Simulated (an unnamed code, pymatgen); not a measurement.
# From a powder pattern to the unit cell

Radiation: neutrons of λ = 1 Å. One phase. Its formula is CrCu4Te2S.

Simulated with pymatgen: kinematic powder neutron diffraction, constant wavelength, bound coherent scattering lengths of natural elements, Lorentz factor 1/(sin² θ cos θ), nuclear scattering alone; no thermal factor. Listed are lines of intensity 0.1 or more between 0° and 45°.

```tsv
2θ (°)	I
5.736	2.0
11.487	0.2
16.740	48.8
17.267	1.2
17.709	0.8
20.349	32.7
23.091	4.2
24.139	3.9
28.657	100.0
28.977	1.4
29.207	80.3
29.790	0.5
31.479	0.2
33.650	3.7
33.852	12.6
34.127	2.0
34.363	0.2
34.941	0.2
35.860	11.2
37.557	10.2
38.241	1.7
38.981	6.3
41.006	0.4
41.378	50.8
41.610	4.4
44.581	5.1
```

Find the lattice, the cell and the symmetry.

The lines index on hexagonal axes, where 1/d² = 4(h² + hk + k²)/(3a²) + l²/c². Least squares over the listed lines gives 4/(3a²) = 0.084759 and 1/c² = 0.010015 Å⁻².

| 2θ (°) | 1/d² obs | hkl | 1/d² calc |
| --- | --- | --- | --- |
| 5.736 | 0.01001 | 001 | 0.01001 |
| 11.487 | 0.04006 | 002 | 0.04006 |
| 16.740 | 0.08476 | 100 | 0.08476 |
| 17.267 | 0.09014 | 003 | 0.09013 |
| 17.709 | 0.09477 | 101 | 0.09477 |
| 20.349 | 0.12482 | 102 | 0.12482 |
| 23.091 | 0.16023 | 004 | 0.16023 |
| 24.139 | 0.17489 | 103 | 0.17489 |
| 28.657 | 0.24499 | 104 | 0.24499 |
| 28.977 | 0.25037 | 005 | 0.25037 |
| 29.207 | 0.25428 | 110 | 0.25428 |
| 29.790 | 0.26430 | 111 | 0.26429 |
| 31.479 | 0.29434 | 112 | 0.29434 |
| 33.650 | 0.33512 | 105 | 0.33512 |
| 33.852 | 0.33904 | 200 | 0.33904 |
| 34.127 | 0.34441 | 113 | 0.34441 |
| 34.363 | 0.34904 | 201 | 0.34905 |
| 34.941 | 0.36052 | 006 | 0.36053 |

(The table shows the first 18 lines; the rest index alike.) Cell: a = 3.9662 Å, c = 9.9927 Å; volume 136.1 Å³.

In the true structure no condition holds for general hkl: the lattice is primitive. The space group sets no further condition on zones or rows. Absences alone leave P3, P-3, P312, P321, P3m1, P31m, P-31m, P-3m1, P6, P-6, P6/m, P622, P6mm, P-6m2, P-62m and P6/mmm; intensities must choose among them.

In the model, 1 formula unit of CrCu4Te2S fills the cell, 17.0 Å³ a site, density 7.24 g/cm³.

The pattern was computed from this structure, CrCu4Te2S, P-6m2 (no. 187):

| site | atom | x | y | z |
| --- | --- | --- | --- | --- |
| 2h | Te | 1/3 | 2/3 | 0.7197 |
| 2g | Cu | 0 | 0 | 0.8831 |
| 2g | Cu | 0 | 0 | 0.3793 |
| 1f | Cr | 2/3 | 1/3 | 1/2 |
| 1e | S | 2/3 | 1/3 | 0 |

A made-up structure: cell and coordinates come from a PBEsol relaxation of a made-up starting structure.

Run times and hardware (CrCu4Te2S), all on 4 threads of Arm Neoverse V1, shared host:

| program | run | level | atoms | k-mesh | cutoff | wall time |
| --- | --- | --- | --- | --- | --- | --- |
| pymatgen | neutron powder pattern | – | – | – | – | 1.4 s |
| unnamed code | cell relaxation | PBEsol, spin-polarised | 8 | 8×8×3 | 420 eV | 2.2 min |

[Logs are printed without paths, hosts, clocks, repeated set-up lines and the standing remarks that a program may print on its own settings, such as how far it seeks lower states.]

[A formula made up here can match a known compound.]
